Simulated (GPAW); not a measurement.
Computed results, one entry a study. Some values are withheld and marked by numbers in brackets.

### Screening of a field by W2C(OH)2 MXene monolayer

The cell holds 7 atoms: 2 H, 2 O, 2 W and 1 C. Cell: a = 3.286 Å, b = 3.286 Å, c = 24.488 Å, α = 90.0°, β = 90.0°, γ = 120.0°. Vacuum lies along c.

```xyz
7
Lattice="3.2862 0.0000 0.0000 -1.6431 2.8459 0.0000 0.0000 0.0000 24.4884" Properties=species:S:1:pos:R:3
H     0.0000    1.8973    9.0000
O     0.0000    1.8973    9.9785
W     1.6431    0.9486   11.2996
C     0.0000    0.0000   12.2442
W     0.0000    1.8973   13.1888
O     1.6431    0.9486   14.5098
H     1.6431    0.9486   15.4884
```

```yaml
method: GPAW, PAW setups; slab in vacuum (and 2 further levels or steps)
program: GPAW 26.7.0
settings_of_one_run: mode pw, cutoff 500 eV, PBE, k mesh (12, 12), fermi-dirac smearing, smearing width 0.05 eV, nbands 160, dipole on, probe 6.8 Å, vac 9 Å
cost: 9 runs, 41 min in all on 1 thread of Intel Xeon 6975P-C (Granite Rapids), shared host (the runs of this entry)
notes: The layer’s cell and atoms come from the relaxation; spin-orbit coupling and temperature are left out.
work_function_upper_and_lower_face: 2.174 and 2.161 eV
dipole_along_the_normal: -5.6e-4 e Å
induced_dipole_per_field: [1]
out_of_plane_polarisability_per_area_alpha_eps_0_a: 12.2 Å
```

**Question.** What are the withheld values?

[1] induced dipole per field (W2C(OH)2 MXene monolayer): 0.628 e Å per V/Å. The field induces 0.628 e Å per V/Å, a polarisable thickness α/(ε0 A) of 12.2 Å beside 6.49 Å between the outermost nuclei. A perfect conductor would give the distance between its two image planes; a dielectric of thickness t gives t(1 - 1/ε).

[Logs are printed without paths, hosts, clocks, repeated set-up lines and the standing remarks that a program may print on its own settings, such as how far it seeks lower states.]

[Hosts, paths, dates, database ids (printed as entryN), source tags and the programs' standing remarks are cut or masked in the printed files.]
